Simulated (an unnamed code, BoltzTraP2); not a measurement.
# Band extrema and thermoelectric coefficients of Ba2SO (invented, alpha-NaFeO2 type), part 2 of 4

Wanted: the gap, valleys, effective masses and constant-relaxation-time transport of Ba2SO (invented, alpha-NaFeO2 type).

unnamed code; DFT PBE, scalar-relativistic, plane waves, PAW.

So far, gap on the ground-state mesh (eV): step 2 (a first look on a coarse mesh) 1.72; step 3 (relaxing cell and atoms) 2.10. The relaxed cell has a = 4.211, c = 21.000 Å (conventional setting).

## (4) Relaxation

Band edges move by tens of meV for each per cent of volume, so cell and ions are relaxed before anything is read from the bands.

Input file input.yaml:

```yaml
crystal:
  lattice:
    - [2.1053604283, 1.2155302399, 6.9999478959]
    - [-2.1053604283, 1.2155302399, 6.9999478959]
    - [0.0, -2.4310609901, 6.9999478073]
  atoms:
    - { symbol: O, position: [1.0, 0.0, 0.0] }
    - { symbol: S, position: [0.5, 0.5, 0.5] }
    - { symbol: Ba, position: [0.2605999778, 0.2605999778, 0.2605999778] }
    - { symbol: Ba, position: [0.7394000222, 0.7394000222, 0.7394000222] }
kpoints:
  mp_grid: { grid: [9, 9, 9] }
hamiltonian:
  xc: pbe
scf:
  occupations: { method: gaussian, width: 0.02 }
output:
  forces: true
  stress: true
  eigenvalues: true
  write_density: true
  write_potential: true
  elf: true
  volumetric_format: npy
relax:
  adjacent_minimum: "off"
  f_tol: 0.005
  max_steps: 80
  cell: { stress_tol: 0.05 }
```

Started as:

```console
dft run input.yaml --threads 2 --pin off --max-ram 5120MiB --backend cpu --events-out ev --progress --plain --runs-dir out
```

Numbers of over 12 decimals in the logs are rounded to 6 here.

Log:

```text
[...]
Crystal: 4 atoms, lattice volume = 107.483 Å³
Basis set: ecut = 420 eV, 2111 PW (Γ), FFT grids on a1−a2, a2, −a2+a3, exchange–correlation on 60×100×60 points (8 copies of the dense FFT grid, shifted against one another)
Bands: 20, of which v1, the nominal top of the filled ones, is band 16 counted from 1 (15 counted from 0)
Symmetry: 12 space group operations
[...]
k-points: 85 of 729
[...]
SCF iter   1: F=—  HF=-13375.092662 eV  |F-HF|=—  |Δ(HF+E_count)|=         —  Δρ=8.74e-4  dr2=8.08e-4  ethr=1.77e-3  ⟨swp⟩=8.3  Hψ=9948  notcnv=0
[...]
SCF iter   8: F=-13375.092445 eV  HF=-13375.092445 eV  |F-HF|=3.21e-8  |Δ(HF+E_count)|=   4.93e-8  Δρ=4.01e-6  dr2=4.32e-8  ethr=3.13e-10  ⟨swp⟩=9.0  Hψ=12467  notcnv=0
SCF 1 converged in 8 iterations: F = -13375.092445 eV  dr2 = 4.32e-8
[...]
relax step   1: F+E_penalty+E_count = -13375.09244452 eV  Δ(F+E_penalty+E_count) = +0.000e0 eV  max|allowed force component| = 2.813e-2 eV/Å  Δτ_max = 0.0000 Å  P = +0.038 GPa  Ω = 107.483 Å³  (8 SCF iters, dr2 threshold 1.00e-7 eV, accepted)
Crystal: 4 atoms, lattice volume = 107.879 Å³
[...]
SCF iter   6: F=-13375.091276 eV  HF=-13375.091276 eV  |F-HF|=1.50e-8  |Δ(HF+E_count)|=   2.26e-7  Δρ=2.96e-6  dr2=1.25e-8  ethr=1.55e-10  ⟨swp⟩=10.4  Hψ=13812  notcnv=0
SCF 2 converged in 6 iterations: F = -13375.091276 eV  dr2 = 1.25e-8
relax step   2: F+E_penalty+E_count = -13375.09127575 eV  Δ(F+E_penalty+E_count) = +1.169e-3 eV  max|allowed force component| = 1.001e-1 eV/Å  Δτ_max = 0.0128 Å  P = -0.068 GPa  Ω = 107.879 Å³  energy of the carried Pulay correction = -2.840e-4 eV  (6 SCF iters, dr2 threshold 4.95e-8 eV, rejected (line search))
Crystal: 4 atoms, lattice volume = 107.589 Å³
[...]
SCF iter   8: F=-13375.092585 eV  HF=-13375.092585 eV  |F-HF|=0.00e0  |Δ(HF+E_count)|=  1.73e-10  Δρ=5.76e-8  dr2=3.16e-12  ethr=1.00e-12  ⟨swp⟩=6.9  Hψ=9501  notcnv=0
SCF 3 converged in 8 iterations: F = -13375.092585 eV  dr2 = 3.16e-12
relax step   3: F+E_penalty+E_count = -13375.09258468 eV  Δ(F+E_penalty+E_count) = -1.402e-4 eV  max|allowed force component| = 1.929e-3 eV/Å  Δτ_max = 0.0023 Å  P = +0.005 GPa  Ω = 107.589 Å³  energy of the carried Pulay correction = -7.612e-5 eV  (8 SCF iters, accepted)
[...]
SCF iter   1: F=—  HF=-13375.092643 eV  |F-HF|=—  |Δ(HF+E_count)|=         —  Δρ=1.26e-5  dr2=1.19e-8  ethr=1.25e-6  ⟨swp⟩=3.2  Hψ=14611  notcnv=0
eigensolver tolerance schedule: the retry pair's looser diagonalisation over-reported the residual by 33551.08 of it (diagonalisation noise at an unbounded share of the residual, at the tolerance the schedule requests for it); recorded, not acted on — ethr = c·dr2/N_el stays at c = 1.0e-1
[...]
SCF iter   2: F=—  HF=-13375.092661 eV  |F-HF|=—  |Δ(HF+E_count)|=   1.79e-5  Δρ=6.36e-6  dr2=5.40e-9  ethr=3.72e-11  ⟨swp⟩=3.1  Hψ=3656  notcnv=0
[...]
SCF iter   4: F=-13375.092662 eV  HF=-13375.092662 eV  |F-HF|=5.84e-10  |Δ(HF+E_count)|=   1.25e-7  Δρ=2.67e-7  dr2=2.05e-11  ethr=1.00e-12  ⟨swp⟩=5.4  Hψ=10573  notcnv=0
SCF 4 converged in 4 iterations: F = -13375.092662 eV  dr2 = 2.05e-11
relax step   4: F+E_penalty+E_count = -13375.09266198 eV  Δ(F+E_penalty+E_count) = -7.730e-5 eV  max|allowed force component| = 1.939e-3 eV/Å  Δτ_max = 0.0000 Å  P = +0.006 GPa  Ω = 107.589 Å³  stress off target by 1.38e-2 GPa  SCF on the basis re-selected at this cell (its energy is not comparable with the rows above)  (4 SCF iters)
[...]
SCF converged after 4 iterations
Free energy (F): -13375.092662 eV
[...]
Internal energy: -13375.092662 eV  (E = F + TS)
E sigma→0 (E₀):  -13375.092662 eV
Fermi energy:    8.024030 eV
[...]
--- Forces (eV/Å), atoms counted from 1 ---
  atom   1  O     -0.00000000     0.00000000    -0.00000000
  atom   2  S      0.00000000     0.00000000     0.00000000
  atom   3  Ba     0.00000000     0.00000000    -0.00193882
  atom   4  Ba     0.00000000    -0.00000000     0.00193882
  max |Σ_I F_I| component: 2.17e-19 eV/Å
--- Stress (GPa, compression-positive) ---
        0.013790       0.000000      -0.000000
        0.000000       0.013790       0.000000
       -0.000000       0.000000      -0.008782
  P = ⅓ Tr σ = 0.0063 GPa (0.063 kbar)
--- Band table (eV; the first three rows and the last of 85) ---
  k-point 0: bands = [... 12 lower, 5.7778, 6.7288, 6.9467, 6.9467, 10.3643, 11.1733, 11.1778, 11.1778]
  k-point 1: bands = [... 12 lower, 5.9117, 6.5066, 6.7116, 6.8822, 10.6626, 10.9301, 11.4406, 11.4805]
  k-point 2: bands = [... 12 lower, 5.9543, 6.3297, 6.5040, 6.7377, 10.4610, 11.2306, 11.6737, 12.1048]
  k-point 84: bands = [... 12 lower, 5.9556, 6.2530, 6.6246, 6.6832, 10.2394, 11.3387, 11.8672, 11.8755]
--- Relaxed structure (3 steps of the walk, 2 accepted, 1 SCFs on fresh bases) ---
[...]
cell:  # Å, volume = 107.5887 Å³
    - [2.108040, 1.217077, 6.989050]
    - [-2.108040, 1.217077, 6.989050]
    - [0, -2.434155, 6.989050]
  atoms:
    - { symbol: O, position: [1.000000, 0.0, -5.551115123125783e-17] }
    - { symbol: S, position: [0.5, 0.5, 0.500000] }
    - { symbol: Ba, position: [0.260490, 0.260490, 0.260490] }
    - { symbol: Ba, position: [0.739510, 0.739510, 0.739510] }
```

The job ended after 8.3 s (2 threads of AMD EPYC 9R45, shared host; peak memory 0.57 GiB).

The steps of the relaxation:

| step | energy less that of the first step (eV) | largest force component (eV/Å) | pressure (GPa) | volume (Å³) |
| --- | --- | --- | --- | --- |
| 1 | 0.0000 | 0.0281 | 0.04 | 107.48 |
| 2 | 0.0012 | 0.1001 | -0.07 | 107.88 |
| 3 | -0.0001 | 0.0019 | 0.00 | 107.59 |
| 4* | -0.0002 | 0.0019 | 0.01 | 107.59 |

Relaxation steps marked * repeat the geometry before them on a plane-wave basis chosen anew for their cell, so energy and pressure can jump there. Relaxation step 2 was tried and not accepted.

The run keeps the 12 symmetry operations that it works with, so distortions that break them were not tested.

| conventional cell, symmetrised | before | after | change |
| --- | --- | --- | --- |
| a (Å) | 4.211 | 4.216 | +0.1 % |
| b (Å) | 4.211 | 4.216 | +0.1 % |
| c (Å) | 21.000 | 20.967 | -0.2 % |
| volume (Å³/atom) | 26.87 | 26.90 | +0.1 % |

Final coordinates:

```xyz
4
Lattice="2.1080 1.2171 6.9890 -2.1080 1.2171 6.9890 0.0000 -2.4342 6.9890" Properties=species:S:1:pos:R:3 pbc="T T T"
O     2.1080    1.2171    6.9890
S     0.0000    0.0000   10.4836
Ba    0.0000    0.0000    5.4617
Ba    0.0000    0.0000   15.5054
```

This step gave:

```yaml
free_energy: -13375.0927 eV
pressure: 0.006266 GPa
energy_per_atom: -3343.7732 eV
volume_per_atom: 26.90 Å³
cbm_k: 0.1111, -0.4444, -0.4444
gap_on_the_ground_state_mesh: 2.155 eV
direct_gap_on_the_ground_state_mesh: 2.238 eV
```

Electrostatic potential energy in the ac plane of the conventional cell at fractional y = 0.000, with atoms of O and S and Ba within 0.2 Å of it. With pseudopotentials it is smooth inside the atoms' cores, unlike the true potential.

Values in eV, 24 rows by 14 columns, each cell a mean:
```
-14  -7   7  11  10   8   7   6   7   9  11  11   1 -12
 12  11  11   9   7   4   1   1   2   5   8  10  11  11
 11  11  10  10   8   7   6   6   6   8   9  10  11  11
 11  11  11  11  11  11  10  10  10  11  11  11  11  11
  4   5   7   9  10  11  11  11  11  11  10   8   6   4
-27 -25 -17  -5   5   8  10  10  10   7   1 -11 -21 -26
-31 -30 -24 -10   3   8  10  10   9   6  -2 -17 -28 -31
 -6  -3   2   6   9  11  11  11  11  10   8   4  -1  -5
  9   9   9   9   9   9   9   9   9   9   9   9   9   9
 10  10   9   8   6   4   2   1   3   5   7   9  10  10
  7   8   9   9   8   7   6   5   6   8   9  10   9   7
-22 -23 -11   5  10  11  11  11  11  11   9  -1 -18 -23
-19 -18  -5   7  10  11  10  10  10  11   9   2 -12 -19
 10  10  10   9   8   6   4   4   5   7   8  10  10  10
 10  10   9   8   7   5   3   2   4   6   7   9   9  10
  8   8   9   9  10  10  10  10  10  10   9   9   8   8
-12  -9  -3   4   8  10  11  11  11   9   6   1  -6 -11
-31 -31 -26 -12   2   7  10  10   9   6  -3 -19 -29 -31
-22 -19 -11  -1   6   9  10  11  10   8   3  -6 -16 -21
  7   8   9  10  11  11  11  10  11  11  11  10   8   7
 11  11  11  11  11  10  10   9  10  11  11  11  11  11
 11  11  10   9   8   6   5   4   5   7   8  10  10  11
 12  11  11   9   7   4   2   1   3   6   8  10  11  12
-22 -15   4  11  11   9   8   7   8  10  11  10  -5 -20
```
Columns run along a (4.2 Å; values clipped at the 3rd and 97th percentile), rows up along c (21.0 Å), edges of the conventional cell, whose origin can differ from the input's. Atoms in or near the plane, at fractional coordinates: O at (0.00, 0.00), S at (0.00, 0.50), Ba at (0.00, 0.26), Ba at (0.00, 0.74).

ELF in the ac plane of the conventional cell at fractional y = 0.000, with atoms of O and S and Ba within 0.2 Å of it. It is the smooth field of the valence electrons, not physical close to the nuclei.

Values, 24 rows by 14 columns, each cell a mean:
```
0.70 0.74 0.67 0.43 0.19 0.12 0.16 0.18 0.13 0.12 0.28 0.55 0.73 0.73
0.34 0.26 0.14 0.09 0.17 0.37 0.54 0.58 0.48 0.26 0.10 0.09 0.19 0.31
0.02 0.02 0.03 0.06 0.11 0.19 0.25 0.27 0.22 0.15 0.09 0.05 0.03 0.02
0.02 0.04 0.11 0.26 0.44 0.55 0.59 0.60 0.58 0.50 0.36 0.19 0.07 0.03
0.32 0.27 0.18 0.17 0.32 0.53 0.67 0.70 0.62 0.43 0.24 0.17 0.23 0.30
0.55 0.68 0.78 0.63 0.30 0.12 0.15 0.19 0.13 0.17 0.45 0.72 0.76 0.59
0.28 0.50 0.79 0.76 0.42 0.11 0.07 0.08 0.06 0.21 0.60 0.82 0.70 0.36
0.63 0.56 0.41 0.22 0.13 0.19 0.31 0.35 0.25 0.14 0.14 0.30 0.50 0.61
0.04 0.03 0.03 0.05 0.09 0.14 0.17 0.18 0.16 0.12 0.07 0.04 0.03 0.03
0.15 0.10 0.06 0.06 0.16 0.34 0.48 0.51 0.43 0.27 0.11 0.05 0.08 0.13
0.73 0.67 0.52 0.32 0.17 0.17 0.26 0.29 0.23 0.17 0.23 0.42 0.60 0.71
0.40 0.63 0.82 0.80 0.63 0.31 0.09 0.05 0.17 0.46 0.72 0.83 0.76 0.49
0.56 0.71 0.82 0.75 0.54 0.26 0.08 0.05 0.13 0.38 0.65 0.81 0.80 0.62
0.64 0.56 0.40 0.22 0.16 0.24 0.36 0.39 0.30 0.17 0.16 0.29 0.48 0.61
0.08 0.06 0.04 0.06 0.16 0.30 0.41 0.43 0.36 0.23 0.10 0.04 0.04 0.07
0.08 0.06 0.04 0.05 0.10 0.16 0.20 0.21 0.18 0.13 0.08 0.05 0.05 0.07
0.72 0.69 0.56 0.32 0.14 0.16 0.27 0.31 0.22 0.14 0.21 0.43 0.63 0.71
0.15 0.43 0.79 0.80 0.46 0.11 0.05 0.05 0.06 0.24 0.65 0.84 0.66 0.24
0.67 0.72 0.71 0.51 0.24 0.16 0.25 0.28 0.19 0.16 0.35 0.62 0.74 0.70
0.19 0.16 0.13 0.20 0.40 0.60 0.72 0.74 0.68 0.52 0.29 0.14 0.13 0.17
0.02 0.04 0.11 0.23 0.36 0.45 0.49 0.50 0.48 0.41 0.30 0.16 0.06 0.03
0.04 0.03 0.03 0.05 0.11 0.22 0.30 0.32 0.27 0.17 0.08 0.04 0.03 0.03
0.46 0.38 0.22 0.11 0.14 0.33 0.51 0.56 0.44 0.25 0.12 0.15 0.30 0.43
0.62 0.75 0.74 0.52 0.23 0.09 0.09 0.10 0.09 0.14 0.36 0.63 0.77 0.70
```
Columns run along a (4.2 Å), rows up along c (21.0 Å), edges of the conventional cell, whose origin can differ from the input's. Atoms in or near the plane, at fractional coordinates: O at (0.00, 0.00), S at (0.00, 0.50), Ba at (0.00, 0.26), Ba at (0.00, 0.74).

Valence density in the ac plane of the conventional cell at fractional y = 0.000, with atoms of O and S and Ba within 0.2 Å of it. It is the smooth field of the valence electrons, not physical close to the nuclei.

Ten steps, logarithmic in the rise over the least value, from '_' (0.0 e/Å³) to '@' (4.5 e/Å³), each cell a mean:
```
@@%%**--::::::::::::--==##%%
::::....::--====--::::....::
______..::::------::..______
______..::--------::::..____
----::::::::------::::::::--
**##**++--........::==******
**####**--........::==**##**
++++==::::::::::::::::--==++
______....::----::::..______
______..::--====--::....____
====--::::::::::::::::----==
++****++--::......::==++****
******==--::......::==++****
----::::::::------::::::----
______..::----==--::..______
______....::::--::::..______
**++++--::::::::::::::==++**
++**##**==....__..::++**##**
******==--::......::--++****
::::..::::--------::::....::
______..::--------::....____
______..::--------::..______
----::::::----==--::::::::--
@@%%**==::........::--++##@@
```
Columns run along a (4.2 Å), rows up along c (21.0 Å), edges of the conventional cell, whose origin can differ from the input's. Atoms in or near the plane, at fractional coordinates: O at (0.00, 0.00), S at (0.00, 0.50), Ba at (0.00, 0.26), Ba at (0.00, 0.74).

## (5) Tighter thresholds

The runs that follow take small differences, which need a base closer to rest than an ordinary relaxation gives.

Input file input.yaml:

```yaml
crystal:
  lattice:
    - [2.1080402777, 1.217077452, 6.9890499557]
    - [-2.1080402777, 1.217077452, 6.9890499557]
    - [0.0, -2.4341554134, 6.989049867]
  atoms:
    - { symbol: O, position: [1.0, 0.0, 0.0] }
    - { symbol: S, position: [0.5, 0.5, 0.5] }
    - { symbol: Ba, position: [0.260489824, 0.260489824, 0.260489824] }
    - { symbol: Ba, position: [0.739510176, 0.739510176, 0.739510176] }
kpoints:
  mp_grid: { grid: [9, 9, 9] }
hamiltonian:
  xc: pbe
scf:
  occupations: { method: fixed }
output:
  forces: true
  stress: true
  eigenvalues: true
relax:
  adjacent_minimum: "off"
  f_tol: 0.001
  max_steps: 60
  cell: { stress_tol: 0.01 }
```

Log:

```text
[...]
Crystal: 4 atoms, lattice volume = 107.589 Å³
Basis set: ecut = 420 eV, 2111 PW (Γ), FFT grids on a1−a3, a2−a3, a3, exchange–correlation on 60×60×100 points (8 copies of the dense FFT grid, shifted against one another)
Bands: 20, of which v1, the nominal top of the filled ones, is band 16 counted from 1 (15 counted from 0)
Symmetry: 12 space group operations
[...]
--- Relaxed structure (3 steps of the walk, 2 accepted, 1 SCFs on fresh bases) ---
[...]
cell:  # Å, volume = 107.6015 Å³
    - [2.108325, 1.217242, 6.987999]
    - [-2.108325, 1.217242, 6.987999]
    - [0, -2.434484, 6.987999]
  atoms:
    - { symbol: O, position: [1.0, 0.0, 0.0] }
    - { symbol: S, position: [0.5, 0.5, 0.500000] }
    - { symbol: Ba, position: [0.260484, 0.260484, 0.260484] }
    - { symbol: Ba, position: [0.739516, 0.739516, 0.739516] }
[key lines of the parts left out:]
SCF converged after 6 iterations
Free energy (F): -13375.092668 eV
Fermi energy:    6.944623 eV
P = ⅓ Tr σ = 0.0013 GPa (0.013 kbar)
```

Run time: 7.2 s. Hardware: 2 threads; peak memory 0.56 GiB.

Little changed from the start: no atom moved by 0.005 Å and no cell edge by 0.1 %.

Numbers from this step:

```
pressure                     : 0.001301 GPa
gap on the ground-state mesh : 2.156 eV
```

## (6) Bands over the whole zone

Transport needs the bands over the whole zone. They are solved at fixed density on 18×18×18 points, with empty bands.

Input file input.yaml:

```yaml
crystal:
  lattice:
    - [2.1083248227, 1.2172417341, 6.9879988833]
    - [-2.1083248227, 1.2172417341, 6.9879988833]
    - [0.0, -2.4344839776, 6.9879987946]
  atoms:
    - { symbol: O, position: [1.0, 0.0, 0.0] }
    - { symbol: S, position: [0.5, 0.5, 0.5] }
    - { symbol: Ba, position: [0.2604839809, 0.2604839809, 0.2604839809] }
    - { symbol: Ba, position: [0.7395160191, 0.7395160191, 0.7395160191] }
kpoints:
  mp_grid: { grid: [9, 9, 9] }
  band_path:
    path:
      - [[0.0, 0.0, 0.0], [0.5, 0.5, 0.5], [0.81310515, 0.18689485, 0.5]]
      - [[0.5, -0.18689485, 0.18689485], [0.5, 0.0, 0.0], [0.0, 0.0, 0.0], [0.34344742, -0.34344742, 0.0]]
      - [[0.65655258, 0.0, 0.34344742], [0.5, 0.0, 0.5], [0.0, 0.0, 0.0]]
    npoints: 8
hamiltonian:
  xc: pbe
scf:
  occupations: { method: gaussian, width: 0.01 }
  n_extra_bands: 10
output:
  eigenvalues: true
  boltztrap: { nscf_kmesh: [18, 18, 18] }
checkpoint:
  read: start.run
  write: ck
  compress: false
  write_wavefunctions: false
  write_every: 100000
```

Log:

```text
Warning: checkpoint.read: basis.xc_grid differs: saved 2, current 1 (points along each axis for each point of the dense box; where the key is left out runs that use forces, runs that use the stress, dielectric runs by a finite field, finite-displacement phonons, runs of phonons.displacement_patterns under a GGA or a meta-GGA, phonons by method: dfpt, dielectric runs by the response, runs on support functions, runs on [...]
[...]
Crystal: 4 atoms, lattice volume = 107.602 Å³
Basis set: ecut = 420 eV, 2111 PW (Γ), FFT grids on a1−a3, a2−a3, a3
Bands: 26, of which v1, the nominal top of the filled ones, is band 16 counted from 1 (15 counted from 0)
Symmetry: 12 space group operations
[...]
k-points: 85 of 729
[...]
SCF iter   7: F=-13375.092734 eV  HF=-13375.092734 eV  |F-HF|=1.82e-12  |Δ(HF+E_count)|=  7.28e-12  Δρ=1.95e-8  dr2=5.49e-13  ethr=1.00e-12  ⟨swp⟩=1.0  Hψ=4760  notcnv=0
SCF 1 converged in 7 iterations: F = -13375.092734 eV  dr2 = 5.49e-13
[...]
NSCF: frozen V_eff on 59 k-points
[...]
SCF converged after 7 iterations
Free energy (F): -13375.092734 eV
[...]
Internal energy: -13375.092734 eV  (E = F + TS)
E sigma→0 (E₀):  -13375.092734 eV
Fermi energy:    8.022505 eV
[...]
--- Band table (eV; the first three rows and the last of 85) ---
  k-point 0: bands = [... 12 lower, 5.7768, 6.7281, 6.9446, 6.9446, 10.3635, 11.1722, 11.1757, 11.1757, ... 6 higher]
  k-point 1: bands = [... 12 lower, 5.9108, 6.5052, 6.7102, 6.8801, 10.6621, 10.9284, 11.4383, 11.4790, ... 6 higher]
  k-point 2: bands = [... 12 lower, 5.9534, 6.3283, 6.5033, 6.7356, 10.4602, 11.2295, 11.6722, 12.1043, ... 6 higher]
  k-point 84: bands = [... 12 lower, 5.9551, 6.2521, 6.6224, 6.6806, 10.2382, 11.3371, 11.8656, 11.8742, ... 6 higher]
```

Wall time 9.5 s (2 threads); peak memory 0.98 GiB.

The electronic bands at the labelled points (eV, zero at the Fermi level of the run; v1 is the highest filled band, c1 the lowest empty one):

| point | v4 | v3 | v2 | v1 | c1 | c2 | c3 | c4 |
| --- | --- | --- | --- | --- | --- | --- | --- | --- |
| Γ | -2.25 | -1.29 | -1.08 | -1.08 | 2.34 | 3.15 | 3.15 | 3.15 |
| halfway | -2.16 | -1.65 | -1.22 | -1.22 | 2.50 | 3.17 | 3.37 | 3.37 |
| T | -2.04 | -2.04 | -1.39 | -1.39 | 2.34 | 3.84 | 3.84 | 4.01 |
| halfway | -1.96 | -1.65 | -1.49 | -1.40 | 2.00 | 2.57 | 3.87 | 4.48 |
| H2 | -1.97 | -1.72 | -1.58 | -1.53 | 2.71 | 3.20 | 3.79 | 4.69 |
| jump to H0 | -1.97 | -1.72 | -1.58 | -1.53 | 2.71 | 3.20 | 3.79 | 4.69 |
| halfway | -2.10 | -1.65 | -1.49 | -1.44 | 2.67 | 2.95 | 3.85 | 4.37 |
| L | -2.00 | -1.85 | -1.62 | -1.53 | 2.23 | 2.41 | 4.18 | 5.08 |
| halfway | -2.04 | -1.61 | -1.56 | -1.32 | 2.36 | 3.21 | 3.66 | 4.24 |
| Γ | -2.25 | -1.29 | -1.08 | -1.08 | 2.34 | 3.15 | 3.15 | 3.15 |
| halfway | -1.91 | -1.64 | -1.62 | -1.35 | 2.75 | 3.17 | 3.50 | 3.85 |
| S0 | -1.99 | -1.68 | -1.67 | -1.42 | 2.75 | 3.40 | 3.60 | 4.57 |
| jump to S2 | -1.99 | -1.68 | -1.67 | -1.42 | 2.75 | 3.40 | 3.60 | 4.57 |
| halfway | -2.04 | -1.55 | -1.48 | -1.36 | 1.58 | 3.91 | 4.20 | 5.08 |
| F | -2.20 | -1.33 | -1.26 | -1.15 | 1.04 | 4.07 | 4.62 | 5.12 |
| halfway | -1.94 | -1.83 | -1.78 | -1.48 | 2.30 | 3.18 | 3.94 | 4.05 |
| Γ | -2.25 | -1.29 | -1.08 | -1.08 | 2.34 | 3.15 | 3.15 | 3.15 |

On this path the gap is indirect, 2.12 eV, with the valence top at Γ and the conduction bottom at F. The least direct gap is 2.19 eV.

[end of part 2 of 4]

[Launcher and loader lines and one remark on files are left out of these logs.]

[Logs are printed without paths, hosts, clocks, repeated set-up lines and the standing remarks that a program may print on its own settings, such as how far it seeks lower states.]

[Hosts, paths, dates, database ids (printed as entryN), source tags and the programs' standing remarks are cut or masked in the printed files.]
